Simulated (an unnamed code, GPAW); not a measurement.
# Screening of a field by 1T-HgBrI monolayer, part 2 of 3

Aim: the dipole that a field along the normal induces in 1T-HgBrI monolayer.

GPAW 26.7.0 and the unnamed code; unnamed-code plane waves; layer without images along its normal, relaxation of atoms and in-plane cell (the session's first sound run).

So far. Step 2 (Relaxation): The relaxation lowered the energy of the cell by 3.23 eV.

## Step 3: The slab's potential

With the geometry fixed, the planar mean of the potential gives the vacuum level on each side.

This step: GPAW, PAW setups; slab in vacuum (GPAW 26.7.0).

The cell differs from the one that the last finished run ended in (c 29.894 → 17.308 Å).

run.py

```python
import json
import numpy as np
from ase import Atoms
from gpaw import GPAW, PW

slab = Atoms(
    ['I', 'Hg', 'Br'],
    positions=[
        [2.13342, 1.23173, 7.00000],
        [0.00000, -0.00000, 8.76619],
        [-0.00000, 2.46347, 10.30854]],
    cell=[[4.26685, 0.0, 0.0], [-2.13342, 3.6952, 0.0], [0.0, 0.0, 17.3085]],
    pbc=[True, True, False])

slab.calc = GPAW(mode=PW(400), xc='PBE', kpts={'size': (9, 9, 1), 'gamma': True},
                 occupations={'name': 'fermi-dirac', 'width': 0.05}, nbands='140%',
                 convergence={'density': 1e-05}, maxiter=200,
                 poissonsolver={'dipolelayer': 'xy'},
                 symmetry={'tolerance': 1e-3}, txt='slab.txt')
result = {}
energy = slab.get_potential_energy()
fermi = slab.calc.get_fermi_level()
v = slab.calc.get_electrostatic_potential().mean((0, 1)) - fermi
n = slab.calc.get_pseudo_density().mean((0, 1))
L = slab.cell[2, 2]
z = np.arange(len(v)) * L / len(v)
low, high = slab.positions[:, 2].min(), slab.positions[:, 2].max()
below, above = np.interp([low - 4.8, high + 4.8], z, v)
slopes = [np.interp(x, z, np.gradient(v, z)) for x in (low - 4.8, high + 4.8)]
eps = np.array([[slab.calc.get_eigenvalues(k, s) for k in range(len(slab.calc.get_ibz_k_points()))]
                for s in range(slab.calc.get_number_of_spins())]) - fermi
top, bottom = eps[eps < 0].max(), eps[eps > 0].min()
dipole = slab.get_dipole_moment()[2]
print(f'energy {energy:.4f} eV, Fermi level {fermi:.4f} eV, dipole {dipole:.5f} e A')
print(f'potential 4.8 A off the faces, from the Fermi level: lower {below:.4f} eV, upper {above:.4f} eV')
print(f'slope of the potential there: lower {slopes[0]:.5f}, upper {slopes[1]:.5f} eV/A')
print(f'nearest levels on the mesh: {top:.4f} and {bottom:.4f} eV')
print('magnetic moment', round(slab.get_magnetic_moment(), 3))
result.update(energy=energy, fermi=fermi, dipole=dipole, below=below, above=above, slopes=slopes, edges=[top, bottom],
              z=z.tolist(), v=v.tolist(), n=n.tolist(), positions=slab.positions.tolist(),
              forces=slab.get_forces(apply_constraint=False).tolist(), moments=slab.get_magnetic_moments().tolist())
json.dump(result, open('result.json', 'w'))
```

Command:

```sh
$ OMP_NUM_THREADS=1 OPENBLAS_NUM_THREADS=1 python run.py
```

What it wrote:

```text
energy -5.0332 eV, Fermi level -2.2876 eV, dipole -0.04136 e A
potential 4.8 A off the faces, from the Fermi level: lower 5.3115 eV, upper 5.7871 eV
slope of the potential there: lower -0.00017, upper 0.00007 eV/A
nearest levels on the mesh: -0.8725 and 0.8668 eV
magnetic moment 0.0
```

This step gave:

```yaml
dipole_along_the_normal: -0.04136 e·Å
levels_nearest_the_fermi_level_on_the_mesh: -0.8725, 0.8668 eV from the Fermi level
upper_work_function: 5.787 eV
lower_work_function: 5.311 eV
upper_ionisation_energy: 6.660 eV
```

Table of electrostatic potential energy of an electron (without an applied field's), less the Fermi level, planar mean by z:

z (Å), electrostatic potential energy of an electron (without an applied field's), less the Fermi level, planar mean (eV) and a bar from the least value:
```
        0        5.5 ##############################
        1        5.3 #############################
        2        5.3 #############################
        3        5.3 #############################
        4        5.3 #############################
        5        5.2 #############################
        6        2.7 #########################
        7      -13.1 
        8       -1.6 ##################
        9       -7.8 ########
       10       -5.8 ############
       11        1.8 ########################
       12        5.6 ##############################
       13        5.8 ##############################
       14        5.8 ##############################
       15        5.8 ##############################
       16        5.8 ##############################
       17        5.7 ##############################
```

Pseudo valence density, planar mean against z:

z (Å), pseudo valence density, planar mean (e/Å³) and a bar from the least value:
```
     0.00       0.00 
     0.65       0.00 
     1.08       0.00 
     1.73       0.00 
     2.38       0.00 
     3.03       0.00 
     3.46       0.00 
     4.11       0.00 
     4.76       0.00 
     5.41       0.02 #
     5.84       0.07 ##
     6.49       0.24 ######
     7.14       0.15 ####
     7.57       0.29 #######
     8.22       0.42 ###########
     8.87       1.16 ##############################
     9.52       0.33 ########
     9.95       0.30 ########
    10.60       0.26 #######
    11.25       0.10 ###
    11.68       0.03 #
    12.33       0.00 
    12.98       0.00 
    13.63       0.00 
    14.06       0.00 
    14.71       0.00 
    15.36       0.00 
    16.01       0.00 
    16.44       0.00 
    17.09       0.00
```

The layer is gapped, so the Fermi level lies somewhere inside the gap, set by smearing and numerics, and these work functions are no property of the material; the band edges below the vacuum level are. The potential is flat to 1.7e-4 eV/Å where it is read, so the vacuum is wide enough. The geometry is the other program's minimum; here the largest force on a free atom is 0.040 eV/Å.

## Step 4: In a field

A uniform field along the normal polarises the slab; the atoms stay fixed, so this is the electronic response alone.

run.py: that of step 3 with these lines changed.

```diff
@@ -4,2 +4,3 @@
 from gpaw import GPAW, PW
+from gpaw.external import ConstantElectricField
 
@@ -18,2 +19,3 @@
                  poissonsolver={'dipolelayer': 'xy'},
+                 external=ConstantElectricField(-0.2, [0, 0, 1]),
                  symmetry={'tolerance': 1e-3}, txt='slab.txt')
```

What it wrote:

```text
energy -5.0504 eV, Fermi level -2.2547 eV, dipole -0.13052 e A
potential 4.8 A off the faces, from the Fermi level: lower 4.7594 eV, upper 6.2574 eV
slope of the potential there: lower -0.00013, upper 0.00008 eV/A
nearest levels on the mesh: -0.8627 and 0.8523 eV
magnetic moment 0.0
```

This step gave:

```
dipole along the normal                                         : -0.1305 e·Å
levels nearest the Fermi level on the mesh                      : -0.8627, 0.8523 eV from the Fermi level
potential below the slab, the applied field's own ramp left out : 4.759 eV from the Fermi level
potential above the slab, the applied field's own ramp left out : 6.257 eV from the Fermi level
```

Table of electrostatic potential energy of an electron (without an applied field's), less the Fermi level, planar mean by z:

```
z (Å)  electrostatic potential energy of an electron (without an applied field's), less the Fermi level, planar mean (eV)
  0.0                                                                                                                5.51
  0.5                                                                                                                4.76
  1.0                                                                                                                4.76
  1.5                                                                                                                4.76
  2.0                                                                                                                4.76
  2.5                                                                                                                4.76
  3.0                                                                                                                4.76
  3.5                                                                                                                4.76
  4.0                                                                                                                4.75
  4.5                                                                                                                4.73
  5.0                                                                                                                4.63
  5.5                                                                                                                4.18
  6.0                                                                                                                2.19
  6.5                                                                                                               -4.87
  7.0                                                                                                               -13.4
  7.5                                                                                                               -5.80
  8.0                                                                                                               -1.76
  8.5                                                                                                               -7.45
  9.0                                                                                                               -7.78
  9.5                                                                                                               -1.90
 10.0                                                                                                               -5.55
 10.5                                                                                                               -6.39
 11.0                                                                                                                2.14
 11.5                                                                                                                5.36
 12.0                                                                                                                6.07
 12.5                                                                                                                6.22
 13.0                                                                                                                6.25
 13.5                                                                                                                6.26
 14.0                                                                                                                6.26
 14.5                                                                                                                6.26
 15.0                                                                                                                6.26
 15.5                                                                                                                6.26
 16.0                                                                                                                6.26
 16.5                                                                                                                6.26
 17.0                                                                                                                6.11
```

Force by atom:

```
atom  x (eV/Å)  y (eV/Å)  z (eV/Å)    size
  I1    0.0000    0.0000   -0.0091  0.0091
 Hg2    0.0000    0.0000   -0.0584  0.0584
 Br3    0.0000    0.0000    0.0676  0.0676
```

The dipole is now -0.131 e Å, against -0.041 in the run without a field.

## Step 5: In a field

run.py: that of step 4 with these lines changed.

```diff
@@ -19,3 +19,3 @@
                  poissonsolver={'dipolelayer': 'xy'},
-                 external=ConstantElectricField(-0.2, [0, 0, 1]),
+                 external=ConstantElectricField(-0.1, [0, 0, 1]),
                  symmetry={'tolerance': 1e-3}, txt='slab.txt')
```

What it wrote:

```text
energy -5.0395 eV, Fermi level -2.2708 eV, dipole -0.08598 e A
potential 4.8 A off the faces, from the Fermi level: lower 5.0349 eV, upper 6.0217 eV
slope of the potential there: lower -0.00014, upper 0.00007 eV/A
nearest levels on the mesh: -0.8676 and 0.8598 eV
magnetic moment 0.0
```

This step gave:

```yaml
dipole_along_the_normal: -0.08598 e·Å
levels_nearest_the_fermi_level_on_the_mesh: -0.8676, 0.8598 eV from the Fermi level
potential_below_the_slab_the_applied_field_s_own_ramp_left_out: 5.035 eV from the Fermi level
potential_above_the_slab_the_applied_field_s_own_ramp_left_out: 6.022 eV from the Fermi level
```

Table of electrostatic potential energy of an electron (without an applied field's), less the Fermi level, planar mean by z:

```
z (Å)  electrostatic potential energy of an electron (without an applied field's), less the Fermi level, planar mean (eV)
  0.0                                                                                                                5.53
  0.5                                                                                                                5.03
  1.0                                                                                                                5.03
  1.5                                                                                                                5.03
  2.0                                                                                                                5.03
  2.5                                                                                                                5.03
  3.0                                                                                                                5.03
  3.5                                                                                                                5.03
  4.0                                                                                                                5.03
  4.5                                                                                                                5.00
  5.0                                                                                                                4.90
  5.5                                                                                                                4.44
  6.0                                                                                                                2.43
  6.5                                                                                                               -4.67
  7.0                                                                                                               -13.3
  7.5                                                                                                               -5.69
  8.0                                                                                                               -1.70
  8.5                                                                                                               -7.43
  9.0                                                                                                               -7.80
  9.5                                                                                                               -1.96
 10.0                                                                                                               -5.66
 10.5                                                                                                               -6.54
 11.0                                                                                                                1.95
 11.5                                                                                                                5.14
 12.0                                                                                                                5.84
 12.5                                                                                                                5.98
 13.0                                                                                                                6.01
 13.5                                                                                                                6.02
 14.0                                                                                                                6.02
 14.5                                                                                                                6.02
 15.0                                                                                                                6.02
 15.5                                                                                                                6.02
 16.0                                                                                                                6.02
 16.5                                                                                                                6.02
 17.0                                                                                                                5.92
```

The dipole is now -0.0860 e Å, against -0.041 in the run without a field.

## Step 6: In a field

run.py: that of step 5 with these lines changed.

```diff
@@ -19,3 +19,3 @@
                  poissonsolver={'dipolelayer': 'xy'},
-                 external=ConstantElectricField(-0.1, [0, 0, 1]),
+                 external=ConstantElectricField(-0.05, [0, 0, 1]),
                  symmetry={'tolerance': 1e-3}, txt='slab.txt')
```

What it wrote:

```text
energy -5.0358 eV, Fermi level -2.2769 eV, dipole -0.06370 e A
potential 4.8 A off the faces, from the Fermi level: lower 5.1708 eV, upper 5.9021 eV
slope of the potential there: lower -0.00015, upper 0.00006 eV/A
nearest levels on the mesh: -0.8722 and 0.8612 eV
magnetic moment 0.0
```

## Step 7: In a field

run.py: that of step 6 with these lines changed.

```diff
@@ -19,3 +19,3 @@
                  poissonsolver={'dipolelayer': 'xy'},
-                 external=ConstantElectricField(-0.05, [0, 0, 1]),
+                 external=ConstantElectricField(0.05, [0, 0, 1]),
                  symmetry={'tolerance': 1e-3}, txt='slab.txt')
```

What it wrote:

```text
energy -5.0317 eV, Fermi level -2.2939 eV, dipole -0.01914 e A
potential 4.8 A off the faces, from the Fermi level: lower 5.4480 eV, upper 5.6678 eV
slope of the potential there: lower -0.00017, upper 0.00006 eV/A
nearest levels on the mesh: -0.8771 and 0.8679 eV
magnetic moment 0.0
```

(Part 2 of 3 ends here.)

[Logs are printed without paths, hosts, clocks, repeated set-up lines and the standing remarks that a program may print on its own settings, such as how far it seeks lower states.]

[Hosts, paths, dates, database ids (printed as entryN), source tags and the programs' standing remarks are cut or masked in the printed files.]
